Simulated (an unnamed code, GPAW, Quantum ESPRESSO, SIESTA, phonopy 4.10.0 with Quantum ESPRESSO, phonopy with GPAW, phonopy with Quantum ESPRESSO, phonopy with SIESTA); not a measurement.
# TaBe (Pm-3m): frozen phonons in the unit cell

Is this structure of TaBe (Pm-3m) stable at the zone centre, and do the programs agree?

Method: DFT PBEsol, scalar-relativistic, plane waves, PseudoDojo norm-conserving pseudopotentials (first level), in Quantum ESPRESSO 7.5.

The structure was built from a prototype and need not be the compound's stable phase.

### 1. The structure

It takes space group Pm-3m (No. 221, cubic). Conventional cell: a = 2.912 Å, b = 2.912 Å, c = 2.912 Å, α = 90.00°, β = 90.00°, γ = 90.00°. Nearest to Be lie 8 Ta at 2.52 Å. Nearest to Ta lie 8 Be at 2.52 Å. Farther neighbours are not listed.

### 2. A first look

A cheap run with smearing and empty bands tells whether the crystal has a gap, which sets the smearing width and the k meshes later on.

This step: DFT PBEsol, scalar-relativistic, plane waves, PAW; PAW set soft_1 (unnamed code).

input.yaml

```yaml
crystal:
  lattice:
    - [2.91227457, 0.0, 0.0]
    - [0.0, 2.91227457, 0.0]
    - [0.0, 0.0, 2.91227457]
  atoms:
    - { symbol: Be, position: [0.0, 0.0, 0.0] }
    - { symbol: Ta, position: [0.5, 0.5, 0.5] }
kpoints:
  mp_grid: { grid: [6, 6, 6] }
hamiltonian:
  xc: pbesol
  pseudopotentials: { kind: paw, paw: { folder: soft_1 }, xc_functional: pbe }
scf:
  occupations: { method: gaussian, width: 0.1 }
output:
  forces: true
  stress: true
  eigenvalues: true
```

Run with:

```sh
> dft run input.yaml --threads 4 --pin off --max-ram 9216MiB --backend cpu --events-out ev --progress --plain --runs-dir out
```

Numbers of over 12 decimals in the logs are rounded to 6 here.

Log:

```text
Engine: dft, x86_64-unknown-linux-gnu
Pseudopotentials: kind: paw
Pseudopotential: Be, paw, valence charge 2, recommended cutoff 420 eV (normal), soft_1/Be.paw
Pseudopotential: Ta, paw, valence charge 13, recommended cutoff 420 eV (normal), soft_1/Ta.paw
Functional definition: PBEsol
  exchange = pbesol_x
  correlation = pbesol_c
Crystal: 2 atoms, lattice volume = 24.700 Å³
Basis set: ecut = 420 eV, 461 PW (Γ), exchange–correlation on 40×40×40 points (8 copies of the dense FFT grid, shifted against one another)
Bands: 12, of which v1, the nominal top of the filled ones, is band 8 counted from 1 (7 counted from 0)
Symmetry: 48 space group operations
Space group: Pm-3m (ITA 221), of the structure as read, at distance tolerance 2.9e-5 Å
k-points: 20 of 216
Non-local potential: Be, projectors of the file, l = 0: 2, l = 1: 2, l = 2: 1
Non-local potential: Ta, projectors of the file, l = 0: 3, l = 1: 2, l = 2: 2, l = 3: 1
[...]
E_ewald      = -1316.595697
  E_core_change = 0.223244  (= ΣΔE_core)
  E_smearing   = -0.020615  (= −TS)
  E_closure    = -0.000000  (closes the sum)
  Σ components = -9897.428110   (vs F -9897.428110, Δ=0.00e0)
--- Forces (eV/Å), atoms counted from 1 ---
  atom   1  Be    -0.00000000     0.00000000     0.00000000
  atom   2  Ta     0.00000000    -0.00000000     0.00000000
  max |Σ_I F_I| component: 2.17e-29 eV/Å
--- Stress (GPa, compression-positive) ---
       12.182827       0.000000       0.000000
        0.000000      12.182827       0.000000
        0.000000       0.000000      12.182827
  P = ⅓ Tr σ = 12.1828 GPa (121.828 kbar)
--- Band table (eV; the first three rows and the last of 20) ---
  k-point 0: bands = [... 4 lower, 6.7988, 13.5092, 13.5092, 20.6642, 20.6642, 20.6642, 21.5771, 21.5771]
  k-point 1: bands = [... 4 lower, 7.4040, 13.7399, 13.7441, 18.6129, 18.6129, 20.7731, 20.9966, 23.8925]
  k-point 2: bands = [... 4 lower, 8.8300, 13.4314, 14.2777, 16.9083, 16.9083, 21.0013, 21.5373, 26.6177]
  k-point 19: bands = [... 4 lower, 11.5840, 11.5840, 11.5840, 19.6777, 23.3945, 23.3945, 23.5118, 23.5118]
[key lines of the parts left out:]
SCF converged after 6 iterations
Free energy (F): -9897.428110 eV
Fermi energy:    16.256130 eV
```

It took 1.2 s on 4 threads of Intel Xeon 6975P-C (Granite Rapids), shared host; peak memory 0.43 GiB.

Worked out from the results:

```
pressure          : 12.18 GPa
volume per atom   : 12.35 Å³
gap on the k-mesh : 0 eV
```

No gap opens on this mesh, so smearing is kept; the start stands at 12 GPa.

### 3. Relaxing the cell, Quantum ESPRESSO PBEsol

A level has its own equilibrium cell, which is sought here; levels that aren't relaxed below take the first one's cell. Plane waves with PseudoDojo NC potentials: the basis doesn't move with the atoms and converges with the cutoff.

This step: DFT PBEsol, scalar-relativistic, plane waves, PseudoDojo norm-conserving pseudopotentials (Quantum ESPRESSO 7.5).

relax.py

```python
import os
import numpy as np
from ase.io import read, write
from ase.calculators.espresso import Espresso, EspressoProfile
from ase.constraints import FixSymmetry
from ase.optimize import BFGS
from ase.filters import FrechetCellFilter

def calculator(label):
    return Espresso(profile=EspressoProfile(command='mpirun -n 4 pw.x -nk 4', pseudo_dir=os.path.abspath('pseudo')), directory=label,
                    pseudopotentials={'Be': 'Be.upf', 'Ta': 'Ta.upf'}, kpts=(14, 14, 14),
                    input_data=dict(ecutwfc=92.0, ecutrho=368.0, occupations='smearing', smearing='fd', degauss=0.00735, conv_thr=1e-10,
                                    mixing_beta=0.7, electron_maxstep=200, tprnfor=True, tstress=True))

atoms = read('POSCAR')
atoms.set_constraint(FixSymmetry(atoms, symprec=1e-3))
atoms.calc = calculator('relax')
opt = BFGS(FrechetCellFilter(atoms), trajectory='relax.traj')
if not opt.run(fmax=0.002, steps=80):
    raise RuntimeError('relaxation not converged')
print('cell', atoms.cell.cellpar().round(4), 'volume per atom', round(atoms.get_volume() / len(atoms), 4))
```

POSCAR

```
Be Ta
 1.0000000000000000
     2.9122745700000001    0.0000000000000000    0.0000000000000000
     0.0000000000000000    2.9122745700000001    0.0000000000000000
     0.0000000000000000    0.0000000000000000    2.9122745700000001
 Be  Ta 
   1   1
Direct
  0.0000000000000000  0.0000000000000000  0.0000000000000000
  0.4999999999999999  0.4999999999999999  0.4999999999999999
```

Run with:

```sh
> python relax.py
```

Log:

```text
[clock times left out]
Step          Energy          fmax
BFGS:    0    -2148.457025        0.911471
BFGS:    1    -2148.486521        0.598461
BFGS:    2    -2148.509776        0.028495
BFGS:    3    -2148.509834        0.000974
cell [ 2.9699  2.9699  2.9699 90.     90.     90.    ] volume per atom 13.0972
```

The steps of the relaxation:

```tsv
step	energy less that of the first step (eV)	volume (Å³)
1	0.0000	24.70
2	-0.0295	25.19
3	-0.0528	26.15
4	-0.0528	26.19
```

```tsv
conventional cell, symmetrised	before	after	change
a (Å)	2.912	2.970	+2.0 %
b (Å)	2.912	2.970	+2.0 %
c (Å)	2.912	2.970	+2.0 %
volume (Å³/atom)	12.35	13.10	+6.1 %
```

The relaxed structure:

```cif
data_structure
_symmetry_space_group_name_H-M 'P 1'
_symmetry_Int_Tables_number 1
_cell_length_a 2.9699
_cell_length_b 2.9699
_cell_length_c 2.9699
_cell_angle_alpha 90.000
_cell_angle_beta 90.000
_cell_angle_gamma 90.000
_cell_volume 26.19
loop_
_atom_site_label
_atom_site_type_symbol
_atom_site_fract_x
_atom_site_fract_y
_atom_site_fract_z
_atom_site_occupancy
Be1 Be 0.00000 0.00000 0.00000 1
Ta2 Ta 0.50000 0.50000 0.50000 1
```

Numbers from this step:

```yaml
volume_per_atom: 13.10 Å³
```

The cutoff is raised for this step, since the stress converges more slowly than the forces and a low one would shrink the cell.

### 4. Forces on displaced atoms, Quantum ESPRESSO PBEsol (own cell)

At the zone centre all cells move alike, so single atoms of the unit cell are moved, by 0.03 Å along the few directions that symmetry leaves unlike.

forces.py

```python
import os
import numpy as np
from ase.io import read, write
from ase.calculators.espresso import Espresso, EspressoProfile
from glob import glob

def calculator(label):
    return Espresso(profile=EspressoProfile(command='mpirun -n 4 pw.x -nk 4', pseudo_dir=os.path.abspath('pseudo')), directory=label,
                    pseudopotentials={'Be': 'Be.upf', 'Ta': 'Ta.upf'}, kpts=(14, 14, 14),
                    input_data=dict(ecutwfc=76.0, ecutrho=304.0, occupations='smearing', smearing='fd', degauss=0.00735, conv_thr=1e-10,
                                    mixing_beta=0.7, electron_maxstep=200, tprnfor=True, tstress=False))

forces = []
for name in sorted(glob('POSCAR-*')):
    atoms = read(name, format='vasp')
    atoms.calc = calculator(name.replace('POSCAR', 'disp'))
    forces.append(atoms.get_forces())
    print(name, 'energy', round(atoms.get_potential_energy(), 6), 'eV  largest force', round(float(abs(forces[-1]).max()), 5), 'eV/A', flush=True)
np.save('forces.npy', np.array(forces))
```

POSCAR

```
Be Ta
 1.0000000000000000
     2.9698605999999992    0.0000000000000000    0.0000000000000000
     0.0000000000000000    2.9698605999999992    0.0000000000000000
     0.0000000000000000    0.0000000000000000    2.9698605999999992
 Be  Ta 
   1   1
Direct
  0.0000000000000000  0.0000000000000000  0.0000000000000000
  0.4999999999999999  0.4999999999999999  0.4999999999999999
```

displace.py

```python
import phonopy
from phonopy.interface.calculator import read_crystal_structure, write_supercells_with_displacements

cell, info = read_crystal_structure('POSCAR', interface_mode='vasp')
ph = phonopy.Phonopy(cell, supercell_matrix=[1, 1, 1], primitive_matrix='P')
ph.generate_displacements(distance=0.03)
write_supercells_with_displacements('vasp', ph.supercell, ph.supercells_with_displacements)
ph.save('phonopy_disp.yaml')
print(len(ph.supercells_with_displacements), 'displaced supercells of', len(ph.supercell), 'atoms')
```

Run with:

```sh
> python displace.py
> python forces.py
```

Log:

```text
POSCAR-001 energy -2148.499887 eV  largest force 0.23329 eV/A
POSCAR-002 energy -2148.499902 eV  largest force 0.23293 eV/A
```

The largest force component is 0.23 eV/Å.

### 5. Force constants by phonopy, Quantum ESPRESSO PBEsol (own cell)

Forces over shifts give the constants, symmetry fills in the rest, and the drift of the forces is removed so that the acoustic modes vanish at Γ.

phonons.py

```python
import numpy as np
import phonopy

ph = phonopy.load('phonopy_disp.yaml', produce_fc=False, is_nac=False)
f = np.load('forces.npy')
ph.forces = f - f.mean(axis=1, keepdims=True)
ph.produce_force_constants()
ph.symmetrize_force_constants()
ph.run_qpoints([[0, 0, 0]])
print('THz', np.round(ph.qpoints.frequencies[0], 3))
ph.set_irreps([0, 0, 0], degeneracy_tolerance=0.05)
ph.show_irreps()
```

Run with:

```sh
> python phonons.py
```

Log:

```text
THz [-0.     0.     0.    14.873 14.873 14.873]

-------------------------------
  Irreducible representations
-------------------------------
q-point: [0. 0. 0.]
Point group: m-3m
Point group at q-point: m-3m

Original rotation matrices:

     1         2         3         4         5         6
 --------  --------  --------  --------  --------  --------
  1  0  0  -1  0  0   0 -1  0   0  1  0  -1  0  0   1  0  0
  0  1  0   0 -1  0   1  0  0  -1  0  0   0 -1  0   0  1  0
  0  0  1   0  0 -1   0  0  1   0  0 -1   0  0  1   0  0 -1

     7         8         9        10        11        12
 --------  --------  --------  --------  --------  --------
  0  1  0   0 -1  0   1  0  0  -1  0  0   0 -1  0   0  1  0
 -1  0  0   1  0  0   0 -1  0   0  1  0  -1  0  0   1  0  0
  0  0  1   0  0 -1   0  0 -1   0  0  1   0  0 -1   0  0  1

    13        14        15        16        17        18
 --------  --------  --------  --------  --------  --------
 -1  0  0   1  0  0   0  1  0   0 -1  0   0  0  1   0  0 -1
  0  1  0   0 -1  0   1  0  0  -1  0  0   1  0  0  -1  0  0
  0  0 -1   0  0  1   0  0 -1   0  0  1   0  1  0   0 -1  0

    19        20        21        22        23        24
 --------  --------  --------  --------  --------  --------
  0  0  1   0  0 -1   0  0  1   0  0 -1   0  0  1   0  0 -1
  0 -1  0   0  1  0  -1  0  0   1  0  0   0  1  0   0 -1  0
  1  0  0  -1  0  0   0 -1  0   0  1  0  -1  0  0   1  0  0

    25        26        27        28        29        30
 --------  --------  --------  --------  --------  --------
  0  0 -1   0  0  1   0  0 -1   0  0  1   0  0 -1   0  0  1
  1  0  0  -1  0  0   0 -1  0   0  1  0  -1  0  0   1  0  0
  0 -1  0   0  1  0  -1  0  0   1  0  0   0  1  0   0 -1  0

    31        32        33        34        35        36
 --------  --------  --------  --------  --------  --------
  0  0 -1   0  0  1   0  1  0   0 -1  0   1  0  0  -1  0  0
[...]
37        38        39        40        41        42
 --------  --------  --------  --------  --------  --------
[...]
43        44        45        46        47        48
 --------  --------  --------  --------  --------  --------
[...]
Transformation matrix:

 1.000  0.000  0.000
 0.000  1.000  0.000
 0.000  0.000  1.000

Rotation matrices after transformation matrix:

     E         i        C4        S4       C4^2       sgh
 --------  --------  --------  --------  --------  --------
[...]
C4        S4       C4^2       sgh       C2        sgd
 --------  --------  --------  --------  --------  --------
[...]
C4^2       sgh       C2        sgd       C3        S6
 --------  --------  --------  --------  --------  --------
[...]
C2        sgd       C3        S6        C4        S4
 --------  --------  --------  --------  --------  --------
[...]
C3        S6        C2        sgd       C3        S6
 --------  --------  --------  --------  --------  --------
[...]
C4        S4        C3        S6        C4        S4
 --------  --------  --------  --------  --------  --------
[...]
0  1  0   0 -1  0   0  0  1   0  0 -1   0  0  1   0  0 -1
  1  0  0  -1  0  0   1  0  0  -1  0  0   0 -1  0   0  1  0

    C3        S6        C2        sgd       C3        S6
 --------  --------  --------  --------  --------  --------
  0 -1  0   0  1  0  -1  0  0   1  0  0   0 -1  0   0  1  0
  0  0  1   0  0 -1   0  0  1   0  0 -1   0  0 -1   0  0  1
 -1  0  0   1  0  0   0  1  0   0 -1  0   1  0  0  -1  0  0

    C2        sgd       C3        S6        C4        S4
 --------  --------  --------  --------  --------  --------
 -1  0  0   1  0  0   0  1  0   0 -1  0   1  0  0  -1  0  0
  0  0 -1   0  0  1   0  0 -1   0  0  1   0  0 -1   0  0  1
  0 -1  0   0  1  0  -1  0  0   1  0  0   0  1  0   0 -1  0

Character table:

  1 (   0.000): T1u
    ( 3,   0.0) ( 3, 180.0) ( 1,   0.0) ( 1, 180.0) ( 1, 180.0) ( 1,   0.0)
    ( 1,   0.0) ( 1, 180.0) ( 1, 180.0) ( 1,   0.0) ( 1, 180.0) ( 1,   0.0)
    ( 1, 180.0) ( 1,   0.0) ( 1, 180.0) ( 1,   0.0) ( 0,   0.0) ( 0,   0.0)
    ( 1, 180.0) ( 1,   0.0) ( 0,   0.0) ( 0,   0.0) ( 1,   0.0) ( 1, 180.0)
    ( 0,   0.0) ( 0,   0.0) ( 1, 180.0) ( 1,   0.0) ( 0,   0.0) ( 0,   0.0)
    ( 1,   0.0) ( 1, 180.0) ( 0,   0.0) ( 0,   0.0) ( 1,   0.0) ( 1, 180.0)
    ( 0,   0.0) ( 0,   0.0) ( 1, 180.0) ( 1,   0.0) ( 0,   0.0) ( 0,   0.0)
    ( 1, 180.0) ( 1,   0.0) ( 0,   0.0) ( 0,   0.0) ( 1,   0.0) ( 1, 180.0)

  4 (  14.873): T1u
    ( 3,   0.0) ( 3, 180.0) ( 1,   0.0) ( 1, 180.0) ( 1, 180.0) ( 1,   0.0)
    ( 1,   0.0) ( 1, 180.0) ( 1, 180.0) ( 1,   0.0) ( 1, 180.0) ( 1,   0.0)
    ( 1, 180.0) ( 1,   0.0) ( 1, 180.0) ( 1,   0.0) ( 0,   0.0) ( 0,   0.0)
    ( 1, 180.0) ( 1,   0.0) ( 0,   0.0) ( 0,   0.0) ( 1,   0.0) ( 1, 180.0)
    ( 0,   0.0) ( 0,   0.0) ( 1, 180.0) ( 1,   0.0) ( 0,   0.0) ( 0,   0.0)
    ( 1,   0.0) ( 1, 180.0) ( 0,   0.0) ( 0,   0.0) ( 1,   0.0) ( 1, 180.0)
    ( 0,   0.0) ( 0,   0.0) ( 1, 180.0) ( 1,   0.0) ( 0,   0.0) ( 0,   0.0)
    ( 1, 180.0) ( 1,   0.0) ( 0,   0.0) ( 0,   0.0) ( 1,   0.0) ( 1, 180.0)
```

Worked out from the results:

- highest optical zone-centre mode (no LO-TO term): 496.1 cm⁻¹
- lowest optical zone-centre mode: 496.1 cm⁻¹

No LO-TO term; unit eigenvectors of the mass-weighted matrix. Modes at Γ, with each element's share of the kinetic energy:

```tsv
mode	frequency (cm⁻¹)	symmetry	Be %	Ta %
1	0.0	T1u	5	95
2	0.0	T1u	5	95
3	0.0	T1u	5	95
4	496.1	T1u	95	5
5	496.1	T1u	95	5
6	496.1	T1u	95	5
```

Displacements in mode 4 (496.1 cm⁻¹), the largest set to 1:
```
Be1  0.00  0.00  1.00
Ta2  0.00  0.00 -0.05
```

The lowest optical mode at Γ lies at 496 cm⁻¹.

### 6. Displaced cells, SIESTA PBEsol TZP

Strictly confined atomic orbitals (TZP) keep the basis small; forces then carry an error of the basis and a ripple from the real-space grid.

This step: DFT PBEsol, numerical atomic orbitals (TZP), PseudoDojo norm-conserving pseudopotentials converted to PSML (SIESTA 5.4.2).

forces.py

```python
import os
import numpy as np
from ase.io import read, write
from ase.units import Rydberg
from ase.calculators.siesta import Siesta
from ase.calculators.siesta.parameters import Species
from glob import glob

def calculator(label):
    return Siesta(label='siesta', directory=label, command='mpirun -n 4 siesta < PREFIX.fdf > PREFIX.out', xc='PBEsol', basis_set='TZP',
                  energy_shift=0.002 * Rydberg, mesh_cutoff=800 * Rydberg, spin='non-polarized', pseudo_path=os.path.abspath('pseudo'), symlink_pseudos=True,
                  species=[Species(symbol=e, basis_set='TZP', pseudopotential=e + '.psml') for e in ['Be', 'Ta']],
                  fdf_arguments={'kgrid.MonkhorstPack': ['14 0 0 0.0', '0 14 0 0.0', '0 0 14 0.0'], 'SCF.DM.Tolerance': 1e-6, 'MaxSCFIterations': 200, 'SCF.MustConverge': True,
                                 'ElectronicTemperature': '0.1 eV', 'SCF.Mixer.Weight': 0.2, 'SCF.Mixer.History': 8, 'Diag.ParallelOverK': True, 'PAO.Polarization.NonPerturbative': True,
                                 'Grid.CellSampling': ['0.5 0.5 0.0', '0.5 0.0 0.5', '0.0 0.5 0.5']})

forces = []
for name in sorted(glob('POSCAR-*')):
    atoms = read(name, format='vasp')
    atoms.calc = calculator(name.replace('POSCAR', 'disp'))
    forces.append(atoms.get_forces())
    print(name, 'energy', round(atoms.get_potential_energy(), 6), 'eV  largest force', round(float(abs(forces[-1]).max()), 5), 'eV/A', flush=True)
np.save('forces.npy', np.array(forces))
```

POSCAR is that of step 4.

displace.py is that of step 4.

Run with:

```sh
> python displace.py
> python forces.py
```

Log:

```text
POSCAR-001 energy -2148.065364 eV  largest force 0.29613 eV/A
POSCAR-002 energy -2148.065365 eV  largest force 0.29635 eV/A
```

Worked out from the results:

* net force left over, by displaced cell: 1.30e-4, 3.30e-4 eV/Å

The largest force component is 0.30 eV/Å.

(Part 1 of 2 ends here.)

[Host names and launcher messages were left out of these logs when they were recorded.]

[Logs are printed without paths, hosts, clocks, repeated set-up lines and the standing remarks that a program may print on its own settings, such as how far it seeks lower states.]

[Hosts, paths, dates, database ids (printed as entryN), source tags and the programs' standing remarks are cut or masked in the printed files.]
